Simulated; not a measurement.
**Simulated STM of W(210)**

What would an STM show on W(210) at several biases?

Main program and level: unnamed code; plane-wave DFT, PBE, built-in PAW, in the first sound run; inputs show where later runs differ.

## (1) The starting structure

The cell holds 13 atoms: 13 W. Cell: a = 3.160 Å, b = 7.066 Å, c = 25.479 Å, α = 90.0°, β = 90.0°, γ = 90.0°. Vacuum lies along c.

## (2) Relaxing the slab

The structure is relaxed first, because levels and dipoles at a surface follow the positions of the outer atoms.

The input, input.yaml:

```yaml
crystal:
  lattice:
    - [3.16, 0.0, 0.0]
    - [0.0, 7.06597481, 0.0]
    - [0.0, 0.0, 25.4791697707]
  atoms:
    - { symbol: W, position: [0.5, 0.1, 0.3336058465] }
    - { symbol: W, position: [0.0, 0.8, 0.3613382054] }
    - { symbol: W, position: [0.5, 0.5, 0.3890705643] }
    - { symbol: W, position: [0.0, 0.2, 0.4168029233] }
    - { symbol: W, position: [0.5, 0.9, 0.4445352822] }
    - { symbol: W, position: [0.0, 0.6, 0.4722676411] }
    - { symbol: W, position: [0.5, 0.3, 0.5] }
    - { symbol: W, position: [0.0, 0.0, 0.5277323589] }
    - { symbol: W, position: [0.5, 0.7, 0.5554647178] }
    - { symbol: W, position: [0.0, 0.4, 0.5831970767] }
    - { symbol: W, position: [0.5, 0.1, 0.6109294357] }
    - { symbol: W, position: [0.0, 0.8, 0.6386617946] }
    - { symbol: W, position: [0.5, 0.5, 0.6663941535] }
kpoints:
  mp_grid: { grid: [9, 4, 1] }
hamiltonian:
  xc: pbe
scf:
  occupations: { method: fermi_dirac, width: 0.1 }
  convergence: { dr2_threshold: 1.0e-08 }
efield:
  axis: 3
  dipole_correction: true
  ramp_position: 0.97
  ramp_width: 0.06
relax:
  f_tol: 0.015
  max_steps: 90
  constraints: [{ sites: [0, 1, 2, 3] }]
output:
  write_potential: true
  write_density: true
  volumetric_format: npy
```

Run with:

```
$ dft run input.yaml --threads 4 --pin off --max-ram 6144MiB --backend cpu --events-out ev --progress --plain --runs-dir out
```

Numbers of over 12 decimals in the logs are rounded to 6 here.

The program printed:

```text
Engine: dft, aarch64-unknown-linux-gnu
Pseudopotentials: kind: paw
Pseudopotential: W, paw, valence charge 14, recommended cutoff 420 eV (normal), W.paw
Functional definition: PBE
  parameter kappa = 0.804
  parameter beta = 0.066725
  exchange = pbe_x(kappa = kappa, mu = beta*pi^2/3)
  correlation = pbe_c(beta = beta)
Crystal: 13 atoms, lattice volume = 568.911 Å³
Basis set: ecut = 420 eV, 11109 PW (Γ), exchange–correlation on 48×96×360 points (8 copies of the dense FFT grid, shifted against one another)
Bands: 110, of which v1, the nominal top of the filled ones, is band 91 counted from 1 (90 counted from 0)
Symmetry: 2 space group operations
k-points: 15 of 36 (time reversal used)
Non-local potential: W, projectors of the file, l = 0: 3, l = 1: 2, l = 2: 2, l = 3: 1
PAW form: soft (Blöchl's): semilocal exchange-correlation on the pseudo side does not see the compensation charge
PAW one-centre angular grid: W, 590 points (default); XC on 64 Gauss nodes
Initial density: superposition of atomic densities (neutral atoms: chi_scale 0, normalization atom), corrected by the library's trained network
Initial wavefunctions: pseudopotential atomic-orbital guess
Functional: x = pbe(κ = 0.804, μ = 0.219515), c = pbe(β = 0.066725)
SCF iter   1: F=—  HF=-134992.088677 eV  |F-HF|=—  |Δ(HF+E_count)|=         —  Δρ=6.15e-3  dr2=2.19e0  ethr=1.77e-3  p=0.000 e·Å  D=4.00e-14 V/Å  ΔV_dip=-0.00 eV  dr2_dipole=4.09e-8  V_vac-E_F(+/−)=4.50/4.50 eV  ⟨swp⟩=9.9  Hψ=8179  notcnv=0
efield: sawtooth ramp at fractional position 0.9700 (set: `efield.ramp_position`, or a place that a band, a saddle search or an elastic batch's reference lends), width 0.0600; the density the first Hamiltonian is built on has a dipole p = 0.000 e·Å; the dipole correction subtracts the counter field D = 4.00e-14 V/Å, which shifts the + side's vacuum level by -0.00 eV against the − side's; the planar-averaged density in the ramp window peaks in size at 7.6e-6 e/Å³
preconditioner: auto → LDOS  [metal: Δε(μ)=0.054 eV  Ē_g=4.477 eV  σ=0.100 eV  W_gap=0.13  n_scr=112 (ndim 8)  ℏωp=13.7 eV  f_vac=0.552  D(μ)=10.28/eV (n_scr^D=46)  β→1.0]
SCF iter   2: F=—  HF=-134992.025555 eV  |F-HF|=—  |Δ(HF+E_count)|=   6.31e-2  Δρ=3.58e-3  dr2=4.74e-1  ethr=1.21e-3  p=-0.000 e·Å  D=-6.78e-6 V/Å  ΔV_dip=0.00 eV  dr2_dipole=3.69e-7  V_vac-E_F(+/−)=4.27/4.27 eV  ⟨swp⟩=2.8  Hψ=2144  notcnv=0
SCF iter   3: F=—  HF=-134991.999062 eV  |F-HF|=—  |Δ(HF+E_count)|=   2.65e-2  Δρ=7.53e-4  dr2=7.41e-3  ethr=2.60e-4  p=0.000 e·Å  D=8.50e-6 V/Å  ΔV_dip=-0.00 eV  dr2_dipole=4.26e-8  V_vac-E_F(+/−)=4.31/4.31 eV  ⟨swp⟩=2.1  Hψ=2221  notcnv=0
SCF iter   4: F=—  HF=-134991.998941 eV  |F-HF|=—  |Δ(HF+E_count)|=   1.21e-4  Δρ=3.04e-4  dr2=9.52e-4  ethr=4.07e-6  p=0.000 e·Å  D=3.32e-6 V/Å  ΔV_dip=-0.00 eV  dr2_dipole=2.38e-8  V_vac-E_F(+/−)=4.30/4.30 eV  ⟨swp⟩=2.9  Hψ=2575  notcnv=0
SCF iter   5: F=—  HF=-134991.998946 eV  |F-HF|=—  |Δ(HF+E_count)|=   4.67e-6  Δρ=8.49e-5  dr2=6.87e-5  ethr=5.23e-7  p=0.000 e·Å  D=7.45e-7 V/Å  ΔV_dip=-0.00 eV  dr2_dipole=3.36e-9  V_vac-E_F(+/−)=4.30/4.30 eV  ⟨swp⟩=2.3  Hψ=2305  notcnv=0
SCF iter   6: F=—  HF=-134991.998881 eV  |F-HF|=—  |Δ(HF+E_count)|=   6.49e-5  Δρ=3.06e-5  dr2=1.29e-5  ethr=3.77e-8  p=0.000 e·Å  D=2.21e-6 V/Å  ΔV_dip=-0.00 eV  dr2_dipole=4.84e-10  V_vac-E_F(+/−)=4.29/4.29 eV  ⟨swp⟩=3.1  Hψ=2701  notcnv=0
SCF iter   7: F=—  HF=-134991.999183 eV  |F-HF|=—  |Δ(HF+E_count)|=   3.02e-4  Δρ=9.39e-6  dr2=9.12e-7  ethr=7.11e-9  p=0.000 e·Å  D=5.44e-7 V/Å  ΔV_dip=-0.00 eV  dr2_dipole=3.70e-11  V_vac-E_F(+/−)=4.29/4.29 eV  ⟨swp⟩=2.0  Hψ=2286  notcnv=0
SCF iter   8: F=—  HF=-134991.999183 eV  |F-HF|=—  |Δ(HF+E_count)|=   6.26e-7  Δρ=3.63e-6  dr2=1.60e-7  ethr=5.01e-10  p=0.000 e·Å  D=4.47e-7 V/Å  ΔV_dip=-0.00 eV  dr2_dipole=4.38e-12  V_vac-E_F(+/−)=4.29/4.29 eV  ⟨swp⟩=3.5  Hψ=3293  notcnv=0
SCF iter   9: F=—  HF=-134991.999184 eV  |F-HF|=—  |Δ(HF+E_count)|=   1.05e-7  Δρ=1.18e-6  dr2=1.70e-8  ethr=8.77e-11  p=0.000 e·Å  D=1.95e-7 V/Å  ΔV_dip=-0.00 eV  dr2_dipole=5.39e-15  V_vac-E_F(+/−)=4.29/4.29 eV  ⟨swp⟩=2.6  Hψ=2579  notcnv=0
SCF iter  10: F=-134991.999184 eV  HF=-134991.999184 eV  |F-HF|=4.89e-9  |Δ(HF+E_count)|=   1.96e-8  Δρ=4.94e-7  dr2=3.18e-9  ethr=5.49e-12  p=0.000 e·Å  D=5.47e-8 V/Å  ΔV_dip=-0.00 eV  dr2_dipole=7.90e-13  V_vac-E_F(+/−)=4.29/4.29 eV  ⟨swp⟩=11.4  Hψ=11961  notcnv=0
SCF 1 converged in 10 iterations: F = -134991.999184 eV  dr2 = 3.18e-9
  greatest PAW one-centre occupation: 1.000 electrons in one spin orbital (limit 2), on the W atom at site 0 (counted from 0), in its partial waves of l = 0
relax step   1: F+E_penalty+E_count = -134991.99918355 eV  Δ(F+E_penalty+E_count) = +0.000e0 eV  max|allowed force component| = 1.764e0 eV/Å  Δτ_max = 0.0000 Å  (10 SCF iters, accepted)
Initial density: handed on by an earlier stage of this run
Initial wavefunctions: those handed on with the density
iter 1 solved again at ethr=6.11e-4 eV; its pass at ethr=3.10e-3 eV (dr2=1.11e0 eV) is discarded
SCF iter   1: F=—  HF=-134992.247922 eV  |F-HF|=—  |Δ(HF+E_count)|=         —  Δρ=8.52e-3  dr2=1.32e0  ethr=6.11e-4  p=-0.000 e·Å  D=-1.68e-7 V/Å  ΔV_dip=0.00 eV  dr2_dipole=1.30e-1  V_vac-E_F(+/−)=4.31/4.31 eV  ⟨swp⟩=2.0  Hψ=6130  notcnv=0
efield: sawtooth ramp at fractional position 0.9700 (set: `efield.ramp_position`, or a place that a band, a saddle search or an elastic batch's reference lends), width 0.0600; the density the first Hamiltonian is built on has a dipole p = -0.000 e·Å; the dipole correction subtracts the counter field D = -1.68e-7 V/Å, which shifts the + side's vacuum level by +0.00 eV against the − side's; the planar-averaged density in the ramp window peaks in size at 2.0e-6 e/Å³
eigensolver tolerance schedule calibrated: the retry pair's looser diagonalisation under-reported the residual by θ = 0.16 (0.22/decade); ethr = c·dr2/N_el runs at the constant in force after the calibration composes with the one it found (an armed cap, an earlier calibration), c = 2.0e-2
preconditioner: auto → LDOS  [metal: Δε(μ)=0.023 eV  Ē_g=4.532 eV  σ=0.100 eV  W_gap=0.06  n_scr=112 (ndim 8)  ℏωp=13.7 eV  f_vac=0.557  D(μ)=9.71/eV (n_scr^D=40)  β→1.0]
SCF iter   2: F=—  HF=-134992.228531 eV  |F-HF|=—  |Δ(HF+E_count)|=   1.94e-2  Δρ=5.02e-3  dr2=6.34e-1  ethr=1.44e-4  p=0.011 e·Å  D=3.44e-3 V/Å  ΔV_dip=-0.09 eV  dr2_dipole=4.07e-3  V_vac-E_F(+/−)=4.17/4.26 eV  ⟨swp⟩=3.5  Hψ=4119  notcnv=0
[...]
SCF iter   8: F=—  HF=-134992.233940 eV  |F-HF|=—  |Δ(HF+E_count)|=   3.03e-7  Δρ=2.40e-6  dr2=6.09e-8  ethr=2.32e-10  p=-0.005 e·Å  D=-1.51e-3 V/Å  ΔV_dip=0.04 eV  dr2_dipole=9.62e-15  V_vac-E_F(+/−)=4.31/4.27 eV  ⟨swp⟩=3.1  Hψ=3160  notcnv=0
SCF iter   9: F=-134992.233940 eV  HF=-134992.233940 eV  |F-HF|=9.17e-9  |Δ(HF+E_count)|=   4.68e-8  Δρ=7.08e-7  dr2=5.48e-9  ethr=5.49e-12  p=-0.005 e·Å  D=-1.51e-3 V/Å  ΔV_dip=0.04 eV  dr2_dipole=8.42e-12  V_vac-E_F(+/−)=4.31/4.27 eV  ⟨swp⟩=12.3  Hψ=12868  notcnv=0
SCF 3 converged in 9 iterations: F = -134992.233940 eV  dr2 = 5.48e-9
relax step   3: F+E_penalty+E_count = -134992.23394013 eV  Δ(F+E_penalty+E_count) = -1.044e-1 eV  max|allowed force component| = 1.543e-1 eV/Å  Δτ_max = 0.0566 Å  (9 SCF iters, accepted)
[...]
relax step   4: F+E_penalty+E_count = -134992.23655693 eV  Δ(F+E_penalty+E_count) = -2.617e-3 eV  max|allowed force component| = 8.583e-2 eV/Å  Δτ_max = 0.0237 Å  (8 SCF iters, accepted)
[...]
relax step   5: F+E_penalty+E_count = -134992.23789917 eV  Δ(F+E_penalty+E_count) = -1.342e-3 eV  max|allowed force component| = 1.697e-2 eV/Å  Δτ_max = 0.0208 Å  (8 SCF iters, accepted)
SCF iter   1: F=—  HF=-134992.237788 eV  |F-HF|=—  |Δ(HF+E_count)|=         —  Δρ=2.80e-4  dr2=5.60e-4  ethr=3.79e-6  p=-0.005 e·Å  D=-1.64e-3 V/Å  ΔV_dip=0.04 eV  dr2_dipole=7.48e-6  V_vac-E_F(+/−)=4.31/4.27 eV  ⟨swp⟩=2.2  Hψ=2743  notcnv=0
efield: sawtooth ramp at fractional position 0.9700 (set: `efield.ramp_position`, or a place that a band, a saddle search or an elastic batch's reference lends), width 0.0600; the density the first Hamiltonian is built on has a dipole p = -0.005 e·Å; the dipole correction subtracts the counter field D = -1.64e-3 V/Å, which shifts the + side's vacuum level by +0.04 eV against the − side's; the planar-averaged density in the ramp window peaks in size at 1.7e-6 e/Å³
preconditioner: auto → LDOS  [metal: Δε(μ)=0.025 eV  Ē_g=4.503 eV  σ=0.100 eV  W_gap=0.06  n_scr=112 (ndim 8)  ℏωp=13.7 eV  f_vac=0.555  D(μ)=9.65/eV (n_scr^D=40)  β→1.0]
SCF iter   2: F=—  HF=-134992.237735 eV  |F-HF|=—  |Δ(HF+E_count)|=   5.36e-5  Δρ=8.44e-5  dr2=9.41e-5  ethr=3.08e-7  p=-0.005 e·Å  D=-1.61e-3 V/Å  ΔV_dip=0.04 eV  dr2_dipole=1.44e-6  V_vac-E_F(+/−)=4.31/4.27 eV  ⟨swp⟩=2.0  Hψ=2603  notcnv=0
SCF iter   3: F=—  HF=-134992.237658 eV  |F-HF|=—  |Δ(HF+E_count)|=   7.71e-5  Δρ=3.50e-5  dr2=1.83e-5  ethr=5.17e-8  p=-0.005 e·Å  D=-1.60e-3 V/Å  ΔV_dip=0.04 eV  dr2_dipole=4.87e-8  V_vac-E_F(+/−)=4.31/4.27 eV  ⟨swp⟩=2.4  Hψ=3012  notcnv=0
SCF iter   4: F=—  HF=-134992.237664 eV  |F-HF|=—  |Δ(HF+E_count)|=   5.98e-6  Δρ=8.15e-6  dr2=9.47e-7  ethr=1.00e-8  p=-0.005 e·Å  D=-1.59e-3 V/Å  ΔV_dip=0.04 eV  dr2_dipole=3.96e-8  V_vac-E_F(+/−)=4.31/4.27 eV  ⟨swp⟩=3.1  Hψ=2772  notcnv=0
SCF iter   5: F=—  HF=-134992.237960 eV  |F-HF|=—  |Δ(HF+E_count)|=   2.97e-4  Δρ=2.49e-6  dr2=6.55e-8  ethr=5.21e-10  p=-0.005 e·Å  D=-1.59e-3 V/Å  ΔV_dip=0.04 eV  dr2_dipole=1.38e-9  V_vac-E_F(+/−)=4.31/4.27 eV  ⟨swp⟩=2.7  Hψ=2794  notcnv=0
SCF iter   6: F=—  HF=-134992.237960 eV  |F-HF|=—  |Δ(HF+E_count)|=   7.86e-8  Δρ=1.12e-6  dr2=1.89e-8  ethr=5.49e-12  p=-0.005 e·Å  D=-1.58e-3 V/Å  ΔV_dip=0.04 eV  dr2_dipole=1.13e-10  V_vac-E_F(+/−)=4.31/4.27 eV  ⟨swp⟩=12.0  Hψ=12972  notcnv=0
SCF iter   7: F=-134992.237960 eV  HF=-134992.237960 eV  |F-HF|=1.40e-9  |Δ(HF+E_count)|=   1.17e-8  Δρ=3.20e-7  dr2=1.45e-9  ethr=5.49e-12  p=-0.005 e·Å  D=-1.58e-3 V/Å  ΔV_dip=0.04 eV  dr2_dipole=3.37e-11  V_vac-E_F(+/−)=4.31/4.27 eV  ⟨swp⟩=11.2  Hψ=11387  notcnv=0
SCF 6 converged in 7 iterations: F = -134992.237960 eV  dr2 = 1.45e-9
relax step   6: F+E_penalty+E_count = -134992.23796050 eV  Δ(F+E_penalty+E_count) = -6.133e-5 eV  max|allowed force component| = 6.348e-3 eV/Å  Δτ_max = 0.0057 Å  (7 SCF iters, accepted)
NSCF: frozen V_eff on 15 k-points
the band table was solved once a step of the walk had ended and its energy, with any forces and stress, was formed, with the checks that follow a solve (7395 applications of the Hamiltonian). They found nothing against the state; the energy, forces and stress were not computed again (output.eigenvalues in the input reference)
SCF converged after 7 iterations
Free energy (F): -134992.237960 eV
Harris-Foulkes:  -134992.237960 eV  (|F-HF|=1.40e-9)
Internal energy: -134991.911545 eV  (E = F + TS)
E sigma→0 (E₀):  -134992.074753 eV
Entropy (-TS):   -0.326416 eV (-25.109 meV/atom)
Fermi energy:    5.500888 eV
Dipole field:    D = -0.001576 V/Å  (p = -0.004954 e·Å, saw-weighted, corrected)
Work function:   Φ+ = 4.3122 eV   Φ− = 4.2720 eV
Levels:          The Fermi level and band energies are counted from a zero that moves with the ramp; work functions are not
--- Per-component energies (eV) ---
  E_band       = -4135.277205
  E_kinetic    = 5825.913875
  E_local      = -240646.117461  (includes V_loc(G=0)·N_el)
  E_nonlocal   = 16.619201
  E_hartree    = 117688.563493
  E_xc         = -3455.011127
  E_vxc        = -3084.167080  (∫ρ·V_xc dr)
  E_paw        = -111312.846605  (= ΣΔE_a)
  E_vpaw       = -1624.645187  (= ΣTr[D̂ρ^β])
  E_aug_tail   = -0.000763  (compensation charges beyond the density's cutoff)
  E_efield     = 0.000004  (sawtooth field / dipole correction)
  E_vefield    = -0.001371  (∫n·V_field dr)
  E_ewald      = 96890.967838
  E_smearing   = -0.326416  (= −TS)
  E_closure    = 0.000000  (closes the sum)
  Σ components = -134992.237960   (vs F -134992.237960, Δ=0.00e0)
--- Forces (eV/Å), atoms counted from 1 ---
  atom   1  W      0.00000000    -0.64404980     1.71928422
  atom   2  W      0.00000000     0.90382736    -0.03802824
  atom   3  W      0.00000000    -0.01737004    -0.50508364
  atom   4  W      0.00000000    -0.24223661    -1.17522975
  atom   5  W      0.00000000     0.00081723     0.00210484
  atom   6  W      0.00000000    -0.00112218    -0.00137295
  atom   7  W      0.00000000     0.00043829    -0.00010996
  atom   8  W      0.00000000     0.00023302     0.00155494
  atom   9  W      0.00000000    -0.00208028     0.00367000
  atom  10  W      0.00000000    -0.00425349    -0.00132496
  atom  11  W      0.00000000    -0.00263910    -0.00266790
  atom  12  W      0.00000000     0.00207928     0.00200928
  atom  13  W      0.00000000     0.00634803    -0.00479947
  max |Σ_I F_I| component: 8.28e-6 eV/Å
--- Band table (eV; the first three rows and the last of 15) ---
  k-point 0: bands = [... 87 lower, 4.9042, 4.9096, 4.9797, 5.0872, 5.2885, 5.4766, 5.7459, 5.7660, ... 15 higher]
  k-point 1: bands = [... 87 lower, 4.8546, 5.0051, 5.1938, 5.2273, 5.6247, 5.7354, 5.7977, 5.9142, ... 15 higher]
  k-point 2: bands = [... 87 lower, 5.1300, 5.1459, 5.2006, 5.6908, 5.7089, 5.9375, 6.0460, 6.1440, ... 15 higher]
  k-point 14: bands = [... 87 lower, 5.2937, 5.3335, 5.5290, 5.6231, 5.9436, 6.0264, 6.2005, 6.4691, ... 15 higher]
--- Relaxed structure (6 steps of the walk, 6 accepted, 0 SCFs on fresh bases) ---
  F+E_penalty+E_count = -134992.23796050 eV   max|allowed force component| = 6.348e-3 eV/Å
  atoms:
    - { symbol: W, position: [0.500000, 0.1, 0.3336058465] }
    - { symbol: W, position: [0.0, 0.8, 0.3613382054] }
    - { symbol: W, position: [0.500000, 0.5, 0.3890705643] }
    - { symbol: W, position: [0.0, 0.2, 0.4168029233] }
    - { symbol: W, position: [0.500000, 0.898359, 0.443457] }
    - { symbol: W, position: [0.0, 0.597591, 0.471554] }
    - { symbol: W, position: [0.500000, 0.297870, 0.500502] }
    - { symbol: W, position: [0.0, -0.000956671, 0.529115] }
    - { symbol: W, position: [0.500000, 0.699777, 0.555058] }
    - { symbol: W, position: [0.0, 0.396403, 0.585107] }
    - { symbol: W, position: [0.500000, 0.093599, 0.612566] }
    - { symbol: W, position: [0.0, 0.791232, 0.638186] }
    - { symbol: W, position: [0.500000, 0.506771, 0.661185] }
```

The job ended after 6.1 min (4 threads of Arm Neoverse N1, shared host; peak memory 1.7 GiB; 22 min of CPU time).

Step by step:

| step | energy less that of the first step (eV) | largest force component (eV/Å) |
| --- | --- | --- |
| 1 | 0.0000 | 1.7638 |
| 2 | -0.1304 | 1.3305 |
| 3 | -0.2348 | 0.1543 |
| 4 | -0.2374 | 0.0858 |
| 5 | -0.2387 | 0.0170 |
| 6 | -0.2388 | 0.0063 |

The run keeps the 2 symmetry operations that it works with, so distortions that break them were not tested.

The atoms that moved most (Å):

| atom | dx | dy | dz | length |
| --- | --- | --- | --- | --- |
| W13 | 0.000 | 0.048 | -0.133 | 0.141 |
| W12 | 0.000 | -0.062 | -0.012 | 0.063 |
| W11 | 0.000 | -0.045 | 0.042 | 0.062 |
| W10 | 0.000 | -0.025 | 0.049 | 0.055 |
| W8 | 0.000 | -0.007 | 0.035 | 0.036 |
| W5 | 0.000 | -0.012 | -0.027 | 0.030 |
| W6 | 0.000 | -0.017 | -0.018 | 0.025 |
| W7 | 0.000 | -0.015 | 0.013 | 0.020 |

This step gave:

| Item | Value |
| --- | --- |
| energy at zero smearing | -134992.0748 eV |
| work function, upper face | 4.312 eV |
| work function, lower face | 4.272 eV |
| dipole along the normal | -0.004954 e·Å |
| step between the vacuum levels | 0.04015 eV |

The relaxation took 6 steps and lowered the energy by 0.24 eV; the largest force on the free atoms ends at 0.0063 eV/Å.

The work function of the upper face is 4.31 eV.

(Part 1 of 3 ends here.)

[Logs are printed without paths, hosts, clocks, repeated set-up lines and the standing remarks that a program may print on its own settings, such as how far it seeks lower states.]

[Hosts, paths, dates, database ids (printed as entryN), source tags and the programs' standing remarks are cut or masked in the printed files.]
